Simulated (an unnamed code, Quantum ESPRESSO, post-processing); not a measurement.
# Mg(0001), 4 layers against a metal electrode, part 3 of 5

Aim: potential against charge for Mg(0001), 4 layers facing a metal electrode, and the capacitance that follows.

Quantum ESPRESSO 7.5; plane-wave DFT, PBE, GBRV ultrasoft pseudopotentials; geometry by the unnamed code with PAW datasets.

So far. Step 3 (SCF with pw.x: charge -0.0268 e): Gauss's law asks for a slope of 180.95 q/A = -0.543 eV/Å in the gap; the run gives -0.541. Step 4 (Self-consistent run: charge -0.0134 e): The electrode's potential over the Fermi level goes from 1.649 to 2.696 eV, the far face's from 3.789 to 3.784 eV.

**5. Ground state**

q2.in reads:

```
&control
  prefix = 'q2'
  outdir = './out'
  pseudo_dir = './pseudo'
  calculation = 'scf'
  tprnfor = .true.
/
&system
  ibrav = 0
  nat = 4
  ntyp = 1
  ecutwfc = 40
  ecutrho = 200
  occupations = 'smearing'
  smearing = 'mv'
  degauss = 0.02
  assume_isolated = 'esm'
  esm_bc = 'bc3'
  tot_charge = 0.0
/
&electrons
  conv_thr = 1e-08
  mixing_beta = 0.4
  electron_maxstep = 120
  mixing_mode = 'local-TF'
  startingpot = 'file'
/
ATOMIC_SPECIES
  Mg  24.3050  mg_pbe_v1.4.uspp.F.UPF
CELL_PARAMETERS angstrom
  3.20999999997226 0.00000000000000 0.00000000000000
  1.60499999998613 2.77994154612402 0.00000000000000
  0.00000000000000 0.00000000000000 22.81956000000000
ATOMIC_POSITIONS crystal
  Mg  0.666666666667 0.666666666667 -0.106588783306
  Mg  0.000000000000 0.000000000000 0.007634277994
  Mg  0.666666666667 0.666666666667 0.122238698035
  Mg  0.000000000000 0.000000000000 0.238054946545
K_POINTS automatic
  12 12 1 0 0 0
```

On the command line:

```
cp -r out/q1.save out/q2.save
OMP_NUM_THREADS=1 mpirun -n 4 pw.x -nk 4 -in q2.in > q2.out
```

Output:

```text
[banner, memory and clock lines left out]
Program PWSCF v.7.5 starts
[...]
Message from routine setup:
[...]
number of electrons       =        40.00
     number of Kohn-Sham states=           24
     kinetic-energy cutoff     =      40.0000  Ry
     charge density cutoff     =     200.0000  Ry
[...]
number of k points=    19  Marzari-Vanderbilt smearing, width (Ry)=  0.0200
[...]
Dense  grid:    65781 G-vectors     FFT dimensions: (  27,  27, 200)
[...]
The initial density is read from file :
[...]
negative rho (up, down):  2.831E-05 0.000E+00
     Starting wfcs are   20 randomized atomic wfcs +    4 random wfcs
[...]
negative rho (up, down):  4.004E-05 0.000E+00
[...]
estimated scf accuracy    <       0.37150849 Ry
[...]
negative rho (up, down):  1.123E-04 0.000E+00
[...]
estimated scf accuracy    <       0.12309568 Ry
[...]
negative rho (up, down):  7.358E-08 0.000E+00
[...]
estimated scf accuracy    <       0.00559936 Ry
[...]
estimated scf accuracy    <       0.00055575 Ry
[...]
estimated scf accuracy    <       0.00036362 Ry
[...]
estimated scf accuracy    <       0.00026156 Ry
[...]
estimated scf accuracy    <       0.00072790 Ry
[...]
negative rho (up, down):  1.079E-08 0.000E+00
[...]
estimated scf accuracy    <       0.00013658 Ry
[...]
estimated scf accuracy    <       0.00004181 Ry
[...]
negative rho (up, down):  1.444E-08 0.000E+00
[...]
estimated scf accuracy    <       0.00002628 Ry
[...]
negative rho (up, down):  2.341E-06 0.000E+00
[...]
estimated scf accuracy    <       0.00002072 Ry
[...]
negative rho (up, down):  9.131E-06 0.000E+00
[...]
estimated scf accuracy    <       0.00000193 Ry
[...]
negative rho (up, down):  7.159E-06 0.000E+00
[...]
estimated scf accuracy    <       0.00000079 Ry
[...]
negative rho (up, down):  2.030E-05 0.000E+00
[...]
estimated scf accuracy    <       0.00000075 Ry
[...]
negative rho (up, down):  2.524E-05 0.000E+00
[...]
estimated scf accuracy    <       0.00000009 Ry
[...]
negative rho (up, down):  2.473E-05 0.000E+00
[...]
estimated scf accuracy    <       0.00000009 Ry
[...]
negative rho (up, down):  3.061E-05 0.000E+00
[...]
estimated scf accuracy    <       0.00000007 Ry
[...]
negative rho (up, down):  3.185E-05 0.000E+00
[...]
estimated scf accuracy    <       0.00000002 Ry
[...]
negative rho (up, down):  3.199E-05 0.000E+00
[...]
the Fermi energy is    -3.7778 ev
!    total energy              =    -501.24903688 Ry
     estimated scf accuracy    <          4.5E-09 Ry
     smearing contrib. (-TS)   =      -0.00102065 Ry
     internal energy E=F+TS    =    -501.24801623 Ry
[...]
one-electron contribution =  -20011.74841717 Ry
     hartree contribution      =    9983.20421400 Ry
     xc contribution           =     -67.39424056 Ry
     ewald contribution        =    9594.69042749 Ry
     convergence has been achieved in  19 iterations
[...]
Total force =     0.002560     Total SCF correction =     0.000351
[...]
```

This step gave:

* Fermi energy: -3.778 eV
* vacuum line at the lower end of the cell, over the Fermi level: 3.781 eV
* slope of the potential above: 4.59e-4 eV/Å
* vacuum line at the upper end of the cell, over the Fermi level: 3.778 eV

The run needed 19 iterations to bring the estimated error under 1e-08 Ry.

The electrode's potential over the Fermi level goes from 2.696 to 3.778 eV, the far face's from 3.784 to 3.781 eV.

**6. Ground state: charge 0.0134 e**

q3.in, as its differences from the input of step 5:

```diff
@@ -1,3 +1,3 @@
 &control
-  prefix = 'q2'
+  prefix = 'q3'
   outdir = './out'
@@ -18,3 +18,3 @@
   esm_bc = 'bc3'
-  tot_charge = 0.0
+  tot_charge = 0.0134
 /
```

On the command line:

```
cp -r out/q2.save out/q3.save
OMP_NUM_THREADS=1 mpirun -n 4 pw.x -nk 4 -in q3.in > q3.out
```

Output:

```text
[banner, memory and clock lines left out]
Program PWSCF v.7.5 starts
[...]
Message from routine setup:
[...]
number of electrons       =        39.99
     number of Kohn-Sham states=           24
     kinetic-energy cutoff     =      40.0000  Ry
     charge density cutoff     =     200.0000  Ry
[...]
number of k points=    19  Marzari-Vanderbilt smearing, width (Ry)=  0.0200
[...]
Dense  grid:    65781 G-vectors     FFT dimensions: (  27,  27, 200)
[...]
The initial density is read from file :
[...]
negative rho (up, down):  3.198E-05 0.000E+00
     Starting wfcs are   20 randomized atomic wfcs +    4 random wfcs
[...]
negative rho (up, down):  4.617E-05 0.000E+00
[...]
estimated scf accuracy    <       0.36612049 Ry
[...]
negative rho (up, down):  1.515E-04 0.000E+00
[...]
estimated scf accuracy    <       0.12138865 Ry
[...]
negative rho (up, down):  6.546E-07 0.000E+00
[...]
estimated scf accuracy    <       0.00497528 Ry
[...]
negative rho (up, down):  7.044E-08 0.000E+00
[...]
estimated scf accuracy    <       0.00029254 Ry
[...]
estimated scf accuracy    <       0.00033073 Ry
[...]
estimated scf accuracy    <       0.00022758 Ry
[...]
estimated scf accuracy    <       0.00015664 Ry
[...]
negative rho (up, down):  7.313E-08 0.000E+00
[...]
estimated scf accuracy    <       0.00033738 Ry
[...]
negative rho (up, down):  1.029E-08 0.000E+00
[...]
estimated scf accuracy    <       0.00006254 Ry
[...]
negative rho (up, down):  1.637E-06 0.000E+00
[...]
estimated scf accuracy    <       0.00000722 Ry
[...]
negative rho (up, down):  1.706E-06 0.000E+00
[...]
estimated scf accuracy    <       0.00001145 Ry
[...]
negative rho (up, down):  1.568E-05 0.000E+00
[...]
estimated scf accuracy    <       0.00000666 Ry
[...]
negative rho (up, down):  2.074E-05 0.000E+00
[...]
estimated scf accuracy    <       0.00000106 Ry
[...]
negative rho (up, down):  1.934E-05 0.000E+00
[...]
estimated scf accuracy    <       0.00000079 Ry
[...]
negative rho (up, down):  3.318E-05 0.000E+00
[...]
estimated scf accuracy    <       0.00000062 Ry
[...]
negative rho (up, down):  3.160E-05 0.000E+00
[...]
estimated scf accuracy    <       0.00000010 Ry
[...]
negative rho (up, down):  3.084E-05 0.000E+00
[...]
estimated scf accuracy    <       0.00000002 Ry
[...]
negative rho (up, down):  3.136E-05 0.000E+00
[...]
estimated scf accuracy    <       0.00000003 Ry
[...]
negative rho (up, down):  3.367E-05 0.000E+00
[...]
estimated scf accuracy    <       0.00000002 Ry
[...]
negative rho (up, down):  3.520E-05 0.000E+00
[...]
the Fermi energy is    -4.8882 ev
!    total energy              =    -501.24467631 Ry
     estimated scf accuracy    <          1.9E-09 Ry
     smearing contrib. (-TS)   =      -0.00105416 Ry
     internal energy E=F+TS    =    -501.24362215 Ry
[...]
one-electron contribution =  -20008.48587549 Ry
     hartree contribution      =    9979.94158104 Ry
     xc contribution           =     -67.38975519 Ry
     ewald contribution        =    9594.69042749 Ry
     convergence has been achieved in  20 iterations
[...]
Total force =     0.002484     Total SCF correction =     0.000201
[...]
```

Read from the output:

* Fermi energy: -4.888 eV
* vacuum line at the lower end of the cell, over the Fermi level: 3.782 eV
* slope of the potential above: 0.2716 eV/Å
* vacuum line at the upper end of the cell, over the Fermi level: 4.888 eV

The electrode's potential over the Fermi level goes from 3.778 to 4.888 eV, the far face's from 3.781 to 3.782 eV.

**7. Self-consistent run: charge 0.0268 e**

q4.in, as its differences from the input of step 6:

```diff
@@ -1,3 +1,3 @@
 &control
-  prefix = 'q3'
+  prefix = 'q4'
   outdir = './out'
@@ -18,3 +18,3 @@
   esm_bc = 'bc3'
-  tot_charge = 0.0134
+  tot_charge = 0.0268
 /
```

On the command line:

```
cp -r out/q3.save out/q4.save
OMP_NUM_THREADS=1 mpirun -n 4 pw.x -nk 4 -in q4.in > q4.out
```

Output:

```text
[banner, memory and clock lines left out]
Program PWSCF v.7.5 starts
[...]
Message from routine setup:
[...]
number of electrons       =        39.97
     number of Kohn-Sham states=           24
     kinetic-energy cutoff     =      40.0000  Ry
     charge density cutoff     =     200.0000  Ry
[...]
number of k points=    19  Marzari-Vanderbilt smearing, width (Ry)=  0.0200
[...]
Dense  grid:    65781 G-vectors     FFT dimensions: (  27,  27, 200)
[...]
The initial density is read from file :
[...]
negative rho (up, down):  3.519E-05 0.000E+00
     Starting wfcs are   20 randomized atomic wfcs +    4 random wfcs
[...]
negative rho (up, down):  4.255E-05 0.000E+00
[...]
estimated scf accuracy    <       0.35959498 Ry
[...]
negative rho (up, down):  1.229E-04 0.000E+00
[...]
estimated scf accuracy    <       0.11911879 Ry
[...]
negative rho (up, down):  1.409E-07 0.000E+00
[...]
estimated scf accuracy    <       0.00511462 Ry
[...]
negative rho (up, down):  1.081E-08 0.000E+00
[...]
estimated scf accuracy    <       0.00040063 Ry
[...]
estimated scf accuracy    <       0.00024344 Ry
[...]
estimated scf accuracy    <       0.00023808 Ry
[...]
negative rho (up, down):  1.643E-07 0.000E+00
[...]
estimated scf accuracy    <       0.00016991 Ry
[...]
negative rho (up, down):  5.890E-07 0.000E+00
[...]
estimated scf accuracy    <       0.00027871 Ry
[...]
negative rho (up, down):  1.586E-08 0.000E+00
[...]
estimated scf accuracy    <       0.00005863 Ry
[...]
negative rho (up, down):  2.621E-06 0.000E+00
[...]
estimated scf accuracy    <       0.00000411 Ry
[...]
negative rho (up, down):  2.996E-06 0.000E+00
[...]
estimated scf accuracy    <       0.00001546 Ry
[...]
negative rho (up, down):  1.830E-05 0.000E+00
[...]
estimated scf accuracy    <       0.00001075 Ry
[...]
negative rho (up, down):  1.986E-05 0.000E+00
[...]
estimated scf accuracy    <       0.00000133 Ry
[...]
negative rho (up, down):  2.232E-05 0.000E+00
[...]
estimated scf accuracy    <       0.00000060 Ry
[...]
negative rho (up, down):  2.998E-05 0.000E+00
[...]
estimated scf accuracy    <       0.00000009 Ry
[...]
negative rho (up, down):  3.798E-05 0.000E+00
[...]
the Fermi energy is    -6.0215 ev
!    total energy              =    -501.23925614 Ry
     estimated scf accuracy    <          8.2E-09 Ry
     smearing contrib. (-TS)   =      -0.00107892 Ry
     internal energy E=F+TS    =    -501.23817723 Ry
[...]
one-electron contribution =  -20005.14989179 Ry
     hartree contribution      =    9976.60638771 Ry
     xc contribution           =     -67.38510064 Ry
     ewald contribution        =    9594.69042749 Ry
     convergence has been achieved in  16 iterations
[...]
Total force =     0.002630     Total SCF correction =     0.000311
[...]
```

Numbers from this step:

* Fermi energy: -6.021 eV
* vacuum line at the lower end of the cell, over the Fermi level: 3.780 eV
* slope of the potential above: 0.5429 eV/Å
* vacuum line at the upper end of the cell, over the Fermi level: 6.021 eV

The electrode's potential over the Fermi level goes from 4.888 to 6.021 eV, the far face's from 3.782 to 3.780 eV.

**8. SCF with pw.x: charge 0.0535 e**

q5.in, as its differences from the input of step 7:

```diff
@@ -1,3 +1,3 @@
 &control
-  prefix = 'q4'
+  prefix = 'q5'
   outdir = './out'
@@ -18,3 +18,3 @@
   esm_bc = 'bc3'
-  tot_charge = 0.0268
+  tot_charge = 0.0535
 /
```

On the command line:

```
cp -r out/q4.save out/q5.save
OMP_NUM_THREADS=1 mpirun -n 4 pw.x -nk 4 -in q5.in > q5.out
```

Output:

```text
[banner, memory and clock lines left out]
Program PWSCF v.7.5 starts
[...]
Message from routine setup:
[...]
number of electrons       =        39.95
     number of Kohn-Sham states=           24
     kinetic-energy cutoff     =      40.0000  Ry
     charge density cutoff     =     200.0000  Ry
[...]
number of k points=    19  Marzari-Vanderbilt smearing, width (Ry)=  0.0200
[...]
Dense  grid:    65781 G-vectors     FFT dimensions: (  27,  27, 200)
[...]
The initial density is read from file :
[...]
negative rho (up, down):  3.795E-05 0.000E+00
     Starting wfcs are   20 randomized atomic wfcs +    4 random wfcs
[...]
negative rho (up, down):  2.714E-04 0.000E+00
[...]
estimated scf accuracy    <       1.30125149 Ry
[...]
negative rho (up, down):  7.667E-04 0.000E+00
[...]
estimated scf accuracy    <       0.46587262 Ry
[...]
negative rho (up, down):  2.490E-06 0.000E+00
[...]
estimated scf accuracy    <       0.01822289 Ry
[...]
negative rho (up, down):  3.612E-08 0.000E+00
[...]
estimated scf accuracy    <       0.01338905 Ry
[...]
estimated scf accuracy    <       0.00203686 Ry
[...]
estimated scf accuracy    <       0.00190326 Ry
[...]
negative rho (up, down):  5.697E-05 0.000E+00
[...]
estimated scf accuracy    <       0.00038775 Ry
[...]
negative rho (up, down):  2.656E-07 0.000E+00
[...]
estimated scf accuracy    <       0.00086291 Ry
[...]
negative rho (up, down):  5.916E-07 0.000E+00
[...]
estimated scf accuracy    <       0.00038677 Ry
[...]
estimated scf accuracy    <       0.00006572 Ry
[...]
estimated scf accuracy    <       0.00009060 Ry
[...]
negative rho (up, down):  8.012E-06 0.000E+00
[...]
estimated scf accuracy    <       0.00011031 Ry
[...]
negative rho (up, down):  6.905E-06 0.000E+00
[...]
estimated scf accuracy    <       0.00000305 Ry
[...]
negative rho (up, down):  8.672E-06 0.000E+00
[...]
estimated scf accuracy    <       0.00000193 Ry
[...]
negative rho (up, down):  2.024E-05 0.000E+00
[...]
estimated scf accuracy    <       0.00000083 Ry
[...]
negative rho (up, down):  2.607E-05 0.000E+00
[...]
estimated scf accuracy    <       0.00000026 Ry
[...]
negative rho (up, down):  4.034E-05 0.000E+00
[...]
estimated scf accuracy    <       0.00000006 Ry
[...]
negative rho (up, down):  3.471E-05 0.000E+00
[...]
estimated scf accuracy    <       0.00000006 Ry
[...]
negative rho (up, down):  4.251E-05 0.000E+00
[...]
the Fermi energy is    -8.3338 ev
!    total energy              =    -501.22514010 Ry
     estimated scf accuracy    <          8.6E-09 Ry
     smearing contrib. (-TS)   =      -0.00110364 Ry
     internal energy E=F+TS    =    -501.22403646 Ry
[...]
one-electron contribution =  -19998.34521986 Ry
     hartree contribution      =    9969.80629410 Ry
     xc contribution           =     -67.37553819 Ry
     ewald contribution        =    9594.69042749 Ry
     convergence has been achieved in  19 iterations
[...]
Total force =     0.002792     Total SCF correction =     0.000094
[...]
```

This step gave:

- Fermi energy: -8.334 eV
- vacuum line at the lower end of the cell, over the Fermi level: 3.779 eV
- slope of the potential above: 1.083 eV/Å
- vacuum line at the upper end of the cell, over the Fermi level: 8.332 eV

The electrode's potential over the Fermi level goes from 6.021 to 8.332 eV, the far face's from 3.780 to 3.779 eV.

Gauss's law asks for a slope of 180.95 q/A = 1.085 eV/Å in the gap; the run gives 1.083.

Each curve counts from the Fermi level of its own run.

The potential energy (potential at -0.0268 e) oscillates, so the rows of the table below give means over windows of 2.63 Å about each position, cut where the curve ends. Its maxima inside the range that stand out by 2 % of the span (Å: eV): -1.1: 0.980, 1.5: 1.04, 4.1: 1.10, 7.9: 3.31. Its minima: -2.4: -10.9, 0.2: -10.7, 2.7: -10.8, 5.5: -10.9.

The runs together. The potential energy by z; means over each step:

```csv
z (Å),potential at -0.0268 e (eV),potential at -0.0134 e (eV),potential at 0 e (eV),potential at 0.0134 e (eV),potential at 0.0268 e (eV),potential at 0.0535 e (eV)
-10.10,3.79,3.78,3.78,3.78,3.78,3.78
-7.47,3.79,3.78,3.78,3.78,3.78,3.78
-4.84,3.24,3.24,3.24,3.24,3.24,3.23
-2.21,-3.76,-3.76,-3.76,-3.76,-3.76,-3.76
0.42,-3.68,-3.68,-3.68,-3.68,-3.68,-3.68
3.05,-3.66,-3.66,-3.67,-3.67,-3.67,-3.67
5.68,-3.56,-3.56,-3.56,-3.57,-3.57,-3.56
8.31,3.05,3.31,3.58,3.88,4.19,4.87
10.94,2.16,2.95,3.78,4.63,5.51,7.31
```

**9. Potential against charge, and the capacitance**

Read from the output:

| Item | Value |
| --- | --- |
| mean capacitance (straight-line fit) | 2.154 μF/cm² |
| effective gap ε₀/C | 4.110 Å |

Table of electrode's potential less the Fermi level by charge of the slab:

```csv
charge of the slab (1e13 e/cm²),electrode's potential less the Fermi level (eV)
-3.00,1.65
-1.50,2.70
0.00,3.78
1.50,4.89
3.00,6.02
6.00,8.33
```

Table of differential capacitance by charge of the slab:

```csv
charge of the slab (1e13 e/cm²),differential capacitance (μF/cm²)
-2.25,2.30
-0.75,2.22
0.75,2.17
2.25,2.12
4.50,2.07
```

[end of part 3 of 5]

[Logs are printed without paths, hosts, clocks, repeated set-up lines and the standing remarks that a program may print on its own settings, such as how far it seeks lower states.]

[Hosts, paths, dates, database ids (printed as entryN), source tags and the programs' standing remarks are cut or masked in the printed files.]

[Maps of the electrostatic potential energy from the unnamed code leave out the sawtooth potential of an applied field or a dipole correction, so their vacuum need not be flat; planar profiles and work functions include it.]
